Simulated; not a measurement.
# Local environments in amorphous carbon (208 atoms)

Density of this cell: 2.63 g/cm³. The cell holds 208 atoms: 208 C. Cell: a = 11.642 Å, b = 11.642 Å, c = 11.642 Å, α = 90.0°, β = 90.0°, γ = 90.0°. 208 atoms (208 C) placed at random at 2.63 g/cm³, melted at 6000 K for 10 ps at fixed volume with the Erhart-Albe potential (Erhart and Albe, Phys. Rev. B 71, 035211 (2005)). Quenched from 6000 K to 700 K at 200 K/ps and fixed volume, held 5 ps.

Computed with an electronic-structure code: Kohn-Sham DFT, PBE, PAW (set soft_2), plane waves; cutoff 420 eV, Γ point, fermi-dirac smearing of 0.025 eV. Geometry: the geometry as built.

The whole cell was solved; only parts of it are printed.

The surroundings of C119, which has 4 bonded neighbours where the commonest count for C is 3, nearest first, numbered as they follow in the input and with coordinates relative to it.

```csv
atom,x,y,z,distance (Å),bonds,intrinsic-atomic-orbital charge (e),Fx,Fy,Fz (eV/Å)
C119,0.00,0.00,0.00,0.00,4,0.03,-0.17,1.08,-0.53
C71,0.46,-0.42,1.33,1.47,3,-0.01,2.93,-0.92,2.06
C188,1.07,0.82,-0.62,1.48,3,0.00,2.12,3.14,-2.10
C109,-0.42,-1.09,-0.93,1.50,3,-0.04,-0.70,-1.69,-1.00
C105,-1.20,0.98,0.19,1.56,3,-0.07,-0.01,-0.25,-1.82
C185,-1.57,1.57,-1.06,2.46,3,-0.01,0.25,1.01,0.58
C170,1.57,-1.41,1.40,2.53,3,-0.01,-2.26,-2.19,0.15
C100,-1.55,-1.96,-0.45,2.54,3,0.02,0.54,0.75,-0.21
C196,0.79,2.31,-0.73,2.55,3,-0.03,-0.57,-3.80,0.98
C22,0.17,0.27,2.65,2.67,3,0.02,0.41,0.70,-2.81
C24,-2.38,0.68,1.02,2.67,4,0.02,-2.26,-1.76,0.47
C187,0.21,-1.02,-2.54,2.75,4,0.02,-1.50,1.10,3.27
C66,2.36,0.36,-1.51,2.83,4,0.03,-1.07,-1.33,2.04
C76,1.80,-0.92,-2.35,3.10,4,0.02,0.36,1.01,-2.09
C55,-0.63,2.71,-1.40,3.12,4,0.03,0.41,-0.72,-0.80
C113,-0.09,1.73,2.64,3.16,3,-0.03,1.23,1.95,-1.37
C175,-2.22,-0.06,2.38,3.26,3,-0.01,-1.00,-0.05,0.33
C92,1.26,3.05,0.50,3.33,4,0.02,-0.09,3.82,-0.07
C169,-2.94,-1.38,-0.76,3.34,4,0.01,-0.38,0.27,0.14
C40,-3.34,-0.30,0.30,3.37,3,0.06,-1.28,0.63,0.10
C14,-1.38,-3.00,0.79,3.39,4,0.01,-1.63,2.13,-0.60
C199,1.26,-2.88,1.31,3.41,3,0.02,0.11,3.80,2.04
C116,-2.80,-0.45,-1.95,3.44,3,0.02,0.69,-0.60,-3.21
C166,-2.84,1.13,-1.62,3.46,3,-0.03,-1.93,-0.75,1.38
C165,-0.49,0.14,-3.46,3.49,3,-0.04,-0.13,0.35,0.43
C152,3.49,-0.01,-0.45,3.52,3,-0.08,1.33,-0.20,-0.02
C108,0.03,-3.49,0.69,3.56,4,0.01,0.62,-1.26,-1.74
C103,0.60,2.94,2.01,3.61,3,-0.01,-1.09,-1.61,1.25
C79,2.69,-0.99,2.31,3.68,4,0.02,1.80,1.59,0.94
C49,3.58,0.93,0.73,3.77,3,-0.01,-1.95,-1.21,2.09
C47,3.10,0.55,2.12,3.79,3,0.01,-0.68,1.34,-1.07
C146,0.34,-3.69,-0.83,3.80,3,-0.03,0.09,-0.71,-1.33
C73,-1.79,-2.55,2.25,3.84,3,-0.06,0.54,-1.02,0.16
C27,0.05,-0.43,3.89,3.91,3,0.01,2.29,-0.65,0.08
C117,-2.78,-1.53,2.40,3.98,3,0.00,-2.48,1.49,-0.76
C97,-0.01,-2.17,-3.43,4.06,3,0.05,1.16,0.14,-1.30
C149,2.93,1.26,-2.61,4.12,3,0.01,-0.54,-0.86,0.92
C120,2.80,-2.09,-2.21,4.13,3,-0.01,-0.53,-0.36,-0.90
C137,-3.46,1.82,1.36,4.14,3,-0.02,-2.22,1.36,-0.25
C78,-0.81,4.02,-0.77,4.17,3,-0.04,2.01,1.18,4.58
C95,-1.18,1.98,3.49,4.18,3,-0.02,-1.51,-1.08,0.62
C136,-0.75,2.90,-2.94,4.19,3,0.04,0.97,0.32,0.27
C3,-2.07,0.83,3.57,4.21,3,0.02,1.16,1.53,-1.84
C41,-2.47,-1.03,-3.29,4.24,3,-0.03,-1.42,-0.49,4.41
C111,2.74,-3.04,-1.13,4.25,3,0.02,0.30,1.30,-0.31
C106,-0.84,-3.81,-1.72,4.27,3,0.02,0.66,1.44,2.75
```

The column of bonds counts only the pairs C-C within 1.85 Å; other neighbours, such as metal atoms beside each other in a compound, aren't counted, and periodic images can show an atom twice.

A closer look about C34, which bears the longest force: 22 atoms, nearest first, numbered in the order of the input, with positions taken from that point.

```csv
atom,x,y,z,distance (Å),bonds,intrinsic-atomic-orbital charge (e),Fx,Fy,Fz (eV/Å)
C34,0.00,0.00,0.00,0.00,3,0.01,0.83,-7.03,-0.24
C69,0.08,0.58,-1.29,1.42,3,0.00,2.52,2.23,-1.34
C59,0.67,0.67,1.06,1.42,3,-0.02,1.21,0.73,-0.32
C174,-0.13,-1.49,0.08,1.49,3,-0.01,0.94,2.10,0.92
C181,-0.08,1.68,1.65,2.36,3,0.02,0.46,1.50,3.30
C10,-0.39,1.95,-1.35,2.41,3,0.03,1.49,0.57,-0.54
C102,2.10,0.89,0.91,2.46,3,-0.02,0.64,-2.44,0.79
C31,1.24,0.12,-2.15,2.49,3,0.04,1.83,-1.19,1.40
C57,-0.34,-2.21,-1.18,2.53,3,-0.02,-2.38,-2.91,0.15
C38,-2.63,0.24,-0.04,2.64,3,0.00,0.10,-2.08,-1.18
C200,-1.26,2.34,-0.27,2.67,3,-0.01,-0.95,-1.87,-2.96
C142,0.13,-2.40,1.29,2.73,3,0.04,0.38,1.56,1.01
C47,-2.41,-0.71,-1.17,2.77,3,0.01,-0.68,1.34,-1.07
C182,-0.58,2.77,0.86,2.96,3,0.00,-0.10,-0.75,1.87
C180,-1.94,-1.07,2.00,2.98,3,-0.03,-0.94,-0.25,0.74
C130,-2.57,1.69,-0.14,3.08,3,-0.02,-0.63,1.56,2.76
C127,2.94,-0.37,1.09,3.16,3,0.01,-4.14,-0.32,1.11
C151,0.92,-2.41,-1.87,3.18,3,0.03,0.95,-0.45,-0.74
C153,-2.88,-0.16,1.38,3.20,3,-0.01,0.44,-0.36,-1.07
C49,-1.92,-0.33,-2.56,3.21,3,-0.01,-1.95,-1.21,2.09
C171,1.39,-1.27,-2.61,3.22,3,0.00,3.49,-0.92,1.31
C137,2.67,0.56,-1.93,3.35,3,-0.02,-2.22,1.36,-0.25
```

The column of bonds counts only the pairs C-C within 1.85 Å; other neighbours, such as metal atoms beside each other in a compound, aren't counted, and periodic images can show an atom twice.

A closer look about C28, whose charge lies farthest from its element's mean: 46 atoms, nearest first, numbered in the order of the input, with positions taken from that point.

```csv
atom,x,y,z,distance (Å),bonds,intrinsic-atomic-orbital charge (e),Fx,Fy,Fz (eV/Å)
C28,0.00,0.00,0.00,0.00,2,-0.11,-2.05,-1.46,-1.52
C94,0.79,-1.18,-0.46,1.49,3,0.00,0.71,-1.35,-0.45
C26,-1.50,-0.20,0.15,1.52,3,0.00,1.64,-1.11,1.92
C90,-0.59,1.66,-1.50,2.31,3,0.00,-1.81,-1.36,-1.30
C110,0.87,1.52,1.61,2.38,3,0.06,-2.22,0.28,1.79
C104,-0.24,0.44,-2.46,2.51,3,-0.02,-1.59,1.10,-2.47
C23,-1.97,-1.57,-0.10,2.52,3,0.02,-0.50,0.75,-2.30
C133,1.45,0.29,2.10,2.57,3,-0.04,4.57,-1.20,-1.28
C85,0.48,-2.53,0.05,2.58,3,-0.01,0.26,-0.54,-0.90
C144,2.21,1.20,-0.78,2.63,3,0.01,1.19,-2.06,0.55
C163,1.98,-1.11,-1.36,2.64,3,0.05,-1.13,-1.08,0.97
C168,-2.38,0.81,1.04,2.72,4,0.03,0.95,0.02,-1.21
C25,-0.52,1.90,2.03,2.83,3,-0.04,3.04,-0.01,-3.67
C74,2.26,0.23,-1.97,3.01,4,0.01,0.39,0.80,0.56
C177,1.60,2.52,-0.57,3.04,4,0.02,2.04,0.48,0.07
C43,-1.66,1.03,2.34,3.04,4,0.01,1.19,-2.43,1.29
C206,2.75,-0.17,1.32,3.05,3,0.00,-1.56,-0.38,-0.17
C111,0.40,2.68,-1.40,3.05,3,0.02,0.30,1.30,-0.31
C146,-2.00,2.04,-1.11,3.06,3,-0.03,0.09,-0.71,-1.33
C178,-1.30,-0.45,2.74,3.07,3,-0.02,-2.09,-1.24,-0.33
C92,-1.08,-2.87,0.22,3.08,4,0.02,-0.09,3.82,-0.07
C42,1.53,2.65,0.95,3.21,3,0.02,-0.57,0.60,-0.02
C199,-1.08,2.84,1.04,3.21,3,0.02,0.11,3.80,2.04
C155,1.20,0.35,-2.98,3.23,3,-0.03,-2.32,0.48,-2.68
C108,-2.30,2.23,0.42,3.24,4,0.01,0.62,-1.26,-1.74
C62,3.19,0.87,0.33,3.32,3,0.00,-0.18,2.36,0.17
C184,-1.24,-0.38,-3.32,3.56,3,0.00,-0.01,3.57,2.04
C138,-2.21,-1.60,2.32,3.58,3,-0.01,1.57,1.90,-1.23
C67,1.15,0.01,3.56,3.74,4,0.03,-0.68,1.11,0.42
C114,3.33,-1.52,0.99,3.79,3,-0.03,-1.20,0.82,2.05
C78,-3.14,-1.90,-1.05,3.82,3,-0.04,2.01,1.18,4.58
C160,-0.24,-0.71,3.77,3.85,4,0.02,-0.93,-0.07,-1.51
C103,-1.74,-2.98,1.74,3.86,3,-0.01,-1.09,-1.61,1.25
C8,1.57,-3.62,0.07,3.95,3,0.01,-0.61,1.27,-3.68
C196,-1.54,-3.60,-1.01,4.05,3,-0.03,-0.57,-3.80,0.98
C89,-3.73,0.23,1.57,4.05,4,0.01,0.72,0.79,1.90
C53,2.60,-2.39,-2.01,4.06,4,0.02,1.90,0.18,0.25
C200,1.91,-2.32,2.74,4.07,3,-0.01,-0.95,-1.87,-2.96
C130,0.60,-2.97,2.87,4.18,3,-0.02,-0.63,1.56,2.76
C197,-3.55,-1.17,1.88,4.18,3,0.01,-0.14,-3.31,-0.62
C106,-3.18,1.91,-2.00,4.22,3,0.02,0.66,1.44,2.75
C10,2.78,-2.71,1.66,4.22,3,0.03,1.49,0.57,-0.54
C202,-0.26,-2.21,3.75,4.36,3,0.02,-0.02,-2.07,1.64
C7,0.47,-3.24,-2.94,4.40,3,-0.03,-0.10,1.18,-3.38
C123,-0.65,-1.35,-4.17,4.43,3,0.02,0.62,-1.70,-1.53
C120,0.46,3.64,-2.49,4.43,3,-0.01,-0.53,-0.36,-0.90
```

The column of bonds counts only the pairs C-C within 1.85 Å; other neighbours, such as metal atoms beside each other in a compound, aren't counted, and periodic images can show an atom twice.

Local excerpt of 22 atoms (numbers count through the whole input) about C203, picked at random; x, y, z are measured from there.

```csv
atom,x,y,z,distance (Å),bonds,intrinsic-atomic-orbital charge (e),Fx,Fy,Fz (eV/Å)
C203,0.00,0.00,0.00,0.00,3,0.02,-0.96,-1.58,0.99
C81,0.23,1.17,-0.79,1.43,3,-0.01,-2.88,0.34,-1.90
C60,-0.22,-1.27,-0.65,1.45,3,-0.01,2.15,2.07,-1.43
C135,-0.22,0.22,1.46,1.50,3,-0.04,-2.64,0.29,-0.77
C12,1.41,1.93,-0.52,2.45,3,0.06,0.70,2.90,-0.91
C126,-0.98,-2.25,-0.03,2.46,3,0.03,-0.14,-5.39,2.13
C161,0.00,1.60,1.94,2.51,3,0.00,-0.20,2.49,-0.22
C33,-0.86,1.61,-1.74,2.52,3,0.02,2.17,-0.71,1.89
C121,0.52,-1.67,-1.91,2.59,3,-0.01,1.92,-2.08,1.02
C4,-1.36,-0.48,2.16,2.60,3,-0.02,-0.94,-2.39,-0.45
C116,2.64,-0.20,1.04,2.85,3,0.02,0.69,-0.60,-3.21
C118,-2.13,0.76,-2.02,3.03,3,-0.08,-0.65,2.28,2.72
C41,2.97,-0.78,-0.30,3.09,3,-0.03,-1.42,-0.49,4.41
C51,1.39,2.16,1.83,3.16,2,-0.07,-1.19,-1.92,-1.90
C193,1.34,-2.16,1.95,3.20,3,-0.04,0.78,-0.67,-2.90
C5,1.16,-2.91,0.69,3.21,3,0.02,0.42,2.30,2.56
C172,0.48,-0.78,-3.11,3.25,3,-0.02,1.49,-0.32,-2.58
C166,2.60,1.39,1.37,3.25,3,-0.03,-1.93,-0.75,1.38
C48,-2.39,-2.20,-0.34,3.26,3,0.00,-1.07,0.73,2.98
C96,-1.18,-1.91,2.45,3.32,3,0.04,1.05,2.24,-1.04
C46,-3.16,0.82,-0.91,3.39,3,0.01,3.38,-0.55,0.25
C186,2.67,1.64,-1.40,3.43,3,-0.02,1.09,1.63,1.72
```

The column of bonds counts only the pairs C-C within 1.85 Å; other neighbours, such as metal atoms beside each other in a compound, aren't counted, and periodic images can show an atom twice.

Neighbours are counted within 1.85 Å (C-C).

Length of the force by element and coordination:

```csv
element,coordination,atoms,mean length of the force (eV/Å),spread,least,most
C,all,208,2.46,1.16,0.217,7.09
C,2,3,3.02,0.103,2.94,3.16
C,3,174,2.54,1.18,0.437,7.09
C,4,31,1.97,0.952,0.217,3.82
```

Intrinsic-atomic-orbital charges by element and coordination:

```csv
element,coordination,atoms,mean charge (e),spread,least,most
C,all,208,0,0.0294,-0.114,0.0895
C,2,3,-0.0822,0.0228,-0.114,-0.0626
C,3,174,-0.0022,0.0285,-0.0811,0.0895
C,4,31,0.0203,0.0082,0.006,0.0373
```

The quench rate of 200 K/ps is many orders above laboratory rates, so the cell is likely richer in defects and strain than a real sample. The force components of 1.6 eV/Å r.m.s. hold both thermal displacement and the mismatch between the potential that made the cell and DFT. The network of bonds at the start is that of the classical potential that made the cell, and needn't be the one that DFT or experiment would give. Only the Γ point is sampled, in a cell whose shortest periodic width is 12 Å, which is coarse for a cell with partly filled levels.

Cost of the run (SCF and DOS, PBE, C, 208 atoms, k-mesh 1×1×1, cutoff 420 eV): 15 s of wall time on 8 threads of Intel Xeon 6975P-C (Granite Rapids), shared host.

[Logs are printed without paths, hosts, clocks, repeated set-up lines and the standing remarks that a program may print on its own settings, such as how far it seeks lower states.]

[Hosts, paths, dates, database ids (printed as entryN), source tags and the programs' standing remarks are cut or masked in the printed files.]
